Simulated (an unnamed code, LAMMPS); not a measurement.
## Liquid Cu47Zr53 (at. %) at 1530 K (62 atoms): cheaper and dearer calculations compared

One fixed geometry of liquid Cu47Zr53 (at. %) at 1530 K (62 atoms) is solved on a ladder of settings. A setting counts as converged where the r.m.s. difference of forces stays under 1 % of the r.m.s. force.

Calculated with the unnamed code; Kohn-Sham DFT, PBE, PAW (set soft_2), plane waves.

This is a report of a sequence of runs, with most program output left out.

## 1. Set-up

The cell holds 62 atoms: 29 Cu and 33 Zr. Cell: a = 10.663 Å, b = 10.663 Å, c = 10.663 Å, α = 90.0°, β = 90.0°, γ = 90.0°. 62 atoms (29 Cu, 33 Zr) placed at random at 6.55 g/cm³, melted at 2200 K for 10 ps at fixed volume with the Finnis-Sinclair Cu-Zr potential (Mendelev, file CuZr_mm.eam.fs of the LAMMPS distribution). Snapshot at the end of a hold of 10 ps at 1530 K and zero pressure.

What the set-up can't give: The network of bonds at the start is that of the classical potential that made the cell, and needn't be the one that DFT or experiment would give. The electron count is odd and the run has no spin polarisation.

## 2. How the cell was made

A classical potential makes the cell.

This step: classical MD, Finnis-Sinclair Cu-Zr potential (Mendelev, file CuZr_mm.eam.fs of the LAMMPS distribution) (LAMMPS 22 Jul 2025 - Update 4).

in.lmp reads:

```
# melt-quench of Cu29Zr33
units metal
atom_style atomic
boundary p p p
region box block 0 10.7139 0 10.7139 0 10.7139
create_box 2 box
mass 1 63.5460   # Cu
mass 2 91.2240   # Zr
create_atoms 1 random 29 119241 NULL overlap 1.95 maxtry 2000
create_atoms 2 random 33 119248 NULL overlap 1.95 maxtry 2000
pair_style eam/fs
pair_coeff * * CuZr_mm.eam.fs Cu Zr
neigh_modify delay 0 every 1 check yes
thermo_style custom step time temp pe press density
thermo_modify norm yes
timestep 0.002
thermo 100
min_style cg
minimize 1e-4 1e-4 200 2000
reset_timestep 0
velocity all create 2200 119242 mom yes dist gaussian
fix lim all nve/limit 0.05
fix lan all langevin 2200 2200 0.2 119243 zero yes
thermo 500
run 1000 post no
unfix lim
unfix lan
thermo 833
fix md all nvt temp 2200 2200 0.2
run 5000 post no
unfix md
thermo 833
fix md all npt temp 2200 1530 0.2 iso 0 0 2
run 2500 post no
unfix md
compute msd all msd com yes
thermo 1250
fix md all npt temp 1530 1530 0.2 iso 0 0 2
run 5000 post no
print "== T1530: mean square displacement over the hold $(c_msd[4]:%.2f) A^2"
unfix md
uncompute msd
write_dump all custom T1530.dump id type xs ys zs modify sort id
```

On the command line:

```
lmp -in in.lmp -log none -nocite
```

## 3. Plane-wave single point

This run is the reference for what follows, at a cutoff of 420 eV.

input.yaml reads:

```yaml
crystal:
  lattice:
    - [10.66348, 0.0, 0.0]
    - [0.0, 10.66348, 0.0]
    - [0.0, 0.0, 10.66348]
  atoms:
    - { symbol: Cu, position: [0.02159, 0.61426, 0.43506] }
    - { symbol: Cu, position: [0.13604, 0.46471, 0.27901] }
    - { symbol: Cu, position: [0.95332, 0.92859, 0.81172] }
    - { symbol: Cu, position: [0.8924, 0.98435, 0.33541] }
    - { symbol: Cu, position: [0.03932, 0.34884, 0.06932] }
    - { symbol: Cu, position: [0.53171, 0.48713, 0.16746] }
    - { symbol: Cu, position: [0.80782, 0.38475, 0.1079] }
    - { symbol: Cu, position: [0.84699, 0.72263, 0.41075] }
[... 50 atom lines left out ...]
    - { symbol: Zr, position: [0.50733, 0.77323, 0.60447] }
    - { symbol: Zr, position: [0.8651, 0.16614, 0.91337] }
    - { symbol: Zr, position: [0.60578, 0.22355, 0.02982] }
    - { symbol: Zr, position: [0.95124, 0.6194, 0.16706] }
kpoints:
  mp_grid: { grid: [2, 2, 2] }
hamiltonian:
  xc: pbe
scf:
  occupations: { method: fermi_dirac, width: 0.1 }
output:
  forces: true
  stress: true
  populations: intrinsic
  dos:
    method: { smearing: { sigma: 0.1 } }
    de: 0.1
    projected: { site_lists: { Cu: [Cu], Zr: [Zr] } }
  eigenvalues: true
  write_density: true
  write_potential: true
  volumetric_format: npy
  elf: true
```

On the command line:

```
dft run input.yaml --threads 4 --pin off --max-ram 8192MiB --backend cpu --events-out ev --progress --plain --runs-dir out
```

Elapsed: 5.1 min, on 4 threads of Intel Xeon Platinum 8259CL at 2.50GHz (Skylake/Cascade Lake), shared host; peak memory 6 GiB; 17 min of CPU time.

The program notes that it cut back its work space to fit the memory limit.

Numbers from this run:

```yaml
free_energy: -330184.7776 eV
free_energy_per_atom: -5325.5609 eV/atom
scf_cycles: 11
pressure: -2.757 GPa
r_m_s_force_component: 0.7935 eV/Å
longest_force: 3.391 eV/Å
fermi_energy: 13.31 eV
levels_partly_filled_by_over_2_per_cent: 215
```

The r.m.s. force component of 0.79 eV/Å and the pressure of -2.8 GPa set the scale for the differences below.

## 4. Γ point alone

Dropping to Γ tests how far the cell itself samples the zone.

input.yaml, the sections that differ from step 3:

```yaml
kpoints:
  mp_grid: { grid: [1, 1, 1] }
output:
  forces: true
  stress: true
  populations: true
  dos:
    method: { smearing: { sigma: 0.1 } }
    de: 0.1
    projected: { site_lists: { Cu: [Cu], Zr: [Zr] } }
  eigenvalues: true
# crystal, hamiltonian, scf: as in step 3
```

Elapsed: 27 s, on 4 threads; peak memory 2.1 GiB; 98 s of CPU time.

Forces differ from the reference by 97 meV/Å r.m.s., 12 % of their size, far over a tolerance of 1 %; the energy by +6.2 meV/atom and the pressure by -0.024 GPa. The setting is coarser than the default on purpose.

## 5. Functional LDA

LDA has no gradient correction and tends to overbind.

This step: Kohn-Sham DFT, LDA, PAW (set soft_2), plane waves (unnamed code).

input.yaml, the sections that differ from step 4:

```yaml
kpoints:
  mp_grid: { grid: [2, 2, 2] }
hamiltonian:
  xc: lda
output:
  forces: true
  stress: true
  populations: intrinsic
  dos:
    method: { smearing: { sigma: 0.08 } }
    de: 0.1
    projected: { site_lists: { Cu: [Cu], Zr: [Zr] } }
  eigenvalues: true
# crystal, scf: as in step 4
```

Run time: 4.8 min. Hardware: 4 threads; peak memory 5.9 GiB.

Forces differ from the reference by 130 meV/Å r.m.s., 16 % of their size; the pressure by -7.5 GPa.

## 6. Cutoff 250 eV

A lower cutoff means fewer plane waves; the question is what that does to the forces. It goes from 420 to 250 eV.

This step: Kohn-Sham DFT, PBE, PAW (set soft_2), plane waves (unnamed code).

input.yaml, the sections that differ from step 5:

```yaml
hamiltonian:
  xc: pbe
output:
  forces: true
  stress: true
  populations: true
  dos:
    method: { smearing: { sigma: 0.15 } }
    de: 0.1
    projected: { site_lists: { Cu: [Cu], Zr: [Zr] } }
  eigenvalues: true
basis:
  ecutwfc: "250 eV"
# crystal, kpoints, scf: as in step 5
```

The job ended after 2.3 min (4 threads; peak memory 6 GiB).

The program notes that the cutoff lies under the one recommended for these potentials.

Forces differ from the reference by 108 meV/Å r.m.s., 14 % of their size, far over a tolerance of 1 %; the energy by +1245 meV/atom and the pressure by +1.0 GPa. The setting is coarser than the default on purpose.

## 7. What each setting buys

Differences are against the plane-wave reference (Kohn-Sham DFT, PBE, PAW (set soft_2), plane waves), whose r.m.s. force component is 0.794 eV/Å. Energies are set beside the reference only for runs with its functional, potentials and electron count. The program adds a Pulay correction for the finite basis to its stress, so pressure follows the cutoff otherwise than in a code without one. Times are for 4 threads of Intel Xeon Platinum 8259CL at 2.50GHz (Skylake/Cascade Lake), shared host. The reference's time includes ELF and grids, which some other runs skip.

```tsv
run	Δ force, r.m.s. (meV/Å)	share of r.m.s. force (%)	Δ energy (meV/atom)	Δ pressure (GPa)	cycles	time	host memory (GiB)
reference	-	-	-	-	11	5.1 min	6.0
Γ point alone	96.6	12.2	6.24	-0.0244	11	27 s	2.1
functional LDA	130	16.4	-	-7.48	11	4.8 min	5.9
cutoff 250 eV	108	13.7	1245	1.00	11	2.3 min	6.0
```

## 8. The reference in detail

The comparisons rest on this run, so its electronic structure is set out here.

Length of the force by element:

```tsv
element	coordination	atoms	mean length of the force (eV/Å)	spread	least	most
Cu	all	29	1.38	0.753	0.418	3.39
Zr	all	33	1.05	0.510	0.282	2.24
```

States in the cell by windows of 1 eV, zero at the Fermi level; the larger projections on atomic orbitals stand beside the total:

```tsv
from (eV)	to (eV)	total	Cu d	Zr d	Zr s	Cu s
-18	-8	0.0	0.0	0.0	0.0	0.0
-8	-7	0.1	0.0	0.0	0.0	0.0
-7	-6	4.3	0.1	0.1	1.6	2.4
-6	-5	9.8	0.8	0.9	2.9	5.0
-5	-4	39.8	21.6	6.1	4.0	7.5
-4	-3	172.0	146.2	14.8	5.8	4.1
-3	-2	115.0	95.2	10.5	4.4	3.8
-2	-1	44.8	9.9	24.5	5.5	2.8
-1	0	63.9	6.0	47.5	3.9	2.1
0	1	62.3	3.9	48.6	2.8	1.8
1	2	51.3	2.3	40.5	2.2	1.6
```

Between -26 and -18 eV lie 2 more states.

The stored curve holds about 452 of the 947 electrons; the rest, give or take the few that broadening carries across the Fermi level, lie in deeper levels below its range.

The levels nearest the highest filled one (over half full), pooled over k-points and spins:

```tsv
level less the highest filled one (eV)	occupation
-0.0151	1.08
-0.0119	1.07
-0.0104	1.06
-0.0086	1.05
-0.0037	1.03
0	1.01
0.0027	0.994
0.0035	0.99
0.0101	0.957
0.0122	0.946
0.0131	0.942
0.0184	0.916
```

Valence density in the ab plane at fractional z = 0.151, with atoms of Cu and Zr within 0.2 Å of it. It is the smooth field of the valence electrons, not physical close to the nuclei.

Ten steps, logarithmic in the rise over the least value, from '0' (0 e/Å³) to '9' (48 e/Å³), each cell a mean:
```
110001344431002444410000000001
110000133310001333210000000001
110000001000000111000121000001
000000000000000000002576200000
000000000000000000003798400000
000000100000000000001576200000
000000000000000000000111000011
200000000000000000000000001233
310000000100000000000000002444
310000012210000000000000002444
100000012321001332100000001233
000000001210013785200000000000
000000000000014886200000100000
000000000000001442100013431000
010000001110000000000024642000
111000023431000000000013431000
010000134443000000000001100000
000000134442000000000000000000
000000012321000000000000100000
000000000000000000000012332100
000000000000000000000024444200
000000001100000000000024444200
000000133310001233200012332100
000001344431002444310000110000
```
Columns run along a (10.7 Å), rows up along b (10.7 Å). Atoms in or near the plane, at fractional coordinates: Cu at (0.53, 0.49), Cu at (0.74, 0.80), Zr at (0.30, 0.29), Zr at (0.55, 0.99), Zr at (0.83, 0.11), Zr at (0.28, 0.99), Zr at (0.95, 0.62).

ELF in the ab plane at fractional z = 0.151, with atoms of Cu and Zr within 0.2 Å of it. It is the smooth field of the valence electrons, not physical close to the nuclei.

Ten even steps from '0' (0.11) to '9' (0.84), each cell a mean:
```
210222774783216835940221111101
420131378731322788611222221003
211243111102331121111110121001
011333221122111211221243112100
223321112331001233311596112221
233310112332111223321242112111
002321233332222222232111110122
610233332111222211122323202788
930233211100023321111233106856
830232025651022222211222105867
400221026762121111122222202687
001221014520111562112222331110
122222211101211573112211112211
111122221112321111112101111222
000122112321122112222112321121
000131058983013333223211110110
111231286387101211113431111221
212331278696001100013553211232
100122136762012100013531110022
100024321111233221234225786101
210124431123553212454248559512
422232112102431011234148448513
323431478841212677512116886213
001322873783116846840100111111
```
Columns run along a (10.7 Å), rows up along b (10.7 Å). Atoms in or near the plane, at fractional coordinates: Cu at (0.53, 0.49), Cu at (0.74, 0.80), Zr at (0.30, 0.29), Zr at (0.55, 0.99), Zr at (0.83, 0.11), Zr at (0.28, 0.99), Zr at (0.95, 0.62).

Within 0.4 eV of the Fermi level the largest share is Zr d (83 % of the projected weight).

## 9. Distances and neighbours

These statistics describe the geometry on which the runs were made.

Density 6.65 g/cm³, 19.56 Å³ an atom.

g(r), total and by pair (bins of 0.2 Å):

```tsv
r (Å)	total	Zr-Zr	Zr-Cu	Cu-Cu
2.10	0.05	0.00	0.00	0.24
2.30	0.42	0.00	0.37	1.08
2.50	0.83	0.00	0.95	1.62
2.70	1.96	0.24	2.76	2.35
2.90	2.44	1.13	3.53	1.63
3.10	2.02	2.87	1.90	1.19
3.30	1.44	2.19	1.40	0.53
3.50	0.70	1.37	0.50	0.27
3.70	0.62	1.09	0.44	0.42
3.90	0.45	0.59	0.43	0.30
4.10	0.73	0.73	0.57	1.10
4.30	0.68	0.48	0.52	1.29
4.50	0.85	0.70	0.74	1.29
4.70	0.82	0.81	0.65	1.24
4.90	1.10	1.07	0.96	1.44
5.10	1.23	0.88	1.42	1.29
```

Neighbours by pair of elements; one cutoff, the widest of the pairs' first minima of g(r), serves all pairs of this metal:

```tsv
pair A-B	cutoff (Å)	bonds	mean length (Å)	spread (Å)	shortest (Å)	B about A	A about B
Zr-Zr	3.58	89	3.21	0.205	2.64	5.39	5.39
Zr-Cu	3.58	192	2.96	0.271	2.28	5.82	6.62
Cu-Cu	3.58	59	2.82	0.317	2.16	4.07	4.07
```

The cutoff for Zr-Zr falls short of the minimum of g(r), so counts run low and odd coordinations can be artefacts.

How many atoms have how many bonded neighbours:

```tsv
element	mean	8	9	10	11	12	13	14
Cu	10.7	1	3	7	11	7	0	0
Zr	11.2	0	2	12	7	5	3	4
```

Bond length by coordination (bonds to H left out):

```tsv
element	coordination	atoms	mean bond length (Å)
Cu	8	1	2.83
Cu	9	3	2.87
Cu	10	7	2.86
Cu	11	11	2.91
Cu	12	7	2.95
Zr	9	2	2.92
Zr	10	12	3.07
Zr	11	7	3.13
Zr	12	5	3.06
Zr	13	3	3.10
Zr	14	4	3.10
```

For some of the pairs, g(r) has its first main peak near 3.1 Å (Zr-Zr), 2.9 Å (Zr-Cu) and 2.7 Å (Cu-Cu).

The surroundings of Cu22, which bears the longest force, nearest first, numbered as they follow in the input and with coordinates relative to it.

```tsv
atom	x	y	z	distance (Å)	bonds	Fx	Fy	Fz (eV/Å)
Cu22	0.00	0.00	0.00	0.00	12	0.50	0.48	-3.32
Zr43	-0.18	-0.21	2.26	2.28	12	1.12	0.54	1.86
Zr51	0.75	-2.63	0.15	2.74	12	-0.36	-0.18	-0.87
Zr33	-2.75	0.56	0.49	2.85	14	-0.07	0.46	-0.59
Zr42	0.27	2.62	1.14	2.87	10	1.79	0.35	1.18
Zr30	0.61	-1.01	-2.79	3.03	13	-0.28	0.03	-0.02
Zr59	-1.51	1.60	-2.10	3.05	10	-0.45	-0.69	0.02
Cu14	2.58	0.89	1.39	3.06	12	-0.44	1.66	0.29
Zr38	1.30	2.28	-1.63	3.09	10	0.01	0.45	-0.36
Cu26	2.47	-1.39	1.44	3.18	11	1.06	-0.25	-0.27
Zr49	3.16	0.06	-1.04	3.33	14	-0.43	-0.87	-0.42
Zr50	-2.06	-2.40	-1.12	3.36	11	-0.36	0.36	-0.17
Cu23	-2.10	-2.29	1.73	3.55	10	-0.04	-0.21	-0.98
```

The column of bonds counts only the pairs Zr-Zr within 3.58 Å, Zr-Cu within 3.58 Å, Cu-Cu within 3.58 Å; other neighbours, such as metal atoms beside each other in a compound, aren't counted, and periodic images can show an atom twice.

## 10. Outcome

```
free energy per atom        : -5325.5609 eV/atom
pressure                    : -2.757 GPa
r.m.s. force component      : 0.7935 eV/Å
wall time of the 4 DFT runs : 13 min
```

**Reading.** No finished run tests a higher cutoff or a denser k-mesh on its own, so convergence there is open, and in a cell without a clear gap sampling can be the largest error. Of the numerical variants, Γ point alone (12 %) and cutoff 250 eV (14 %) lie over 1 %. The change to functional LDA moves the forces by 130 meV/Å r.m.s. (16 %).

215 levels are partly filled, by over 2 % (on the run's k-points), as in a metal.

What to keep in mind: The force components of 0.79 eV/Å r.m.s. reflect the temperature of the frame as well as the gap between the generating potential and DFT. The pressure of -2.8 GPa is that of one thermal frame, in which the classical model's bond lengths enter as well as the volume, without the kinetic term.

[Logs are printed without paths, hosts, clocks, repeated set-up lines and the standing remarks that a program may print on its own settings, such as how far it seeks lower states.]

[Hosts, paths, dates, database ids (printed as entryN), source tags and the programs' standing remarks are cut or masked in the printed files.]
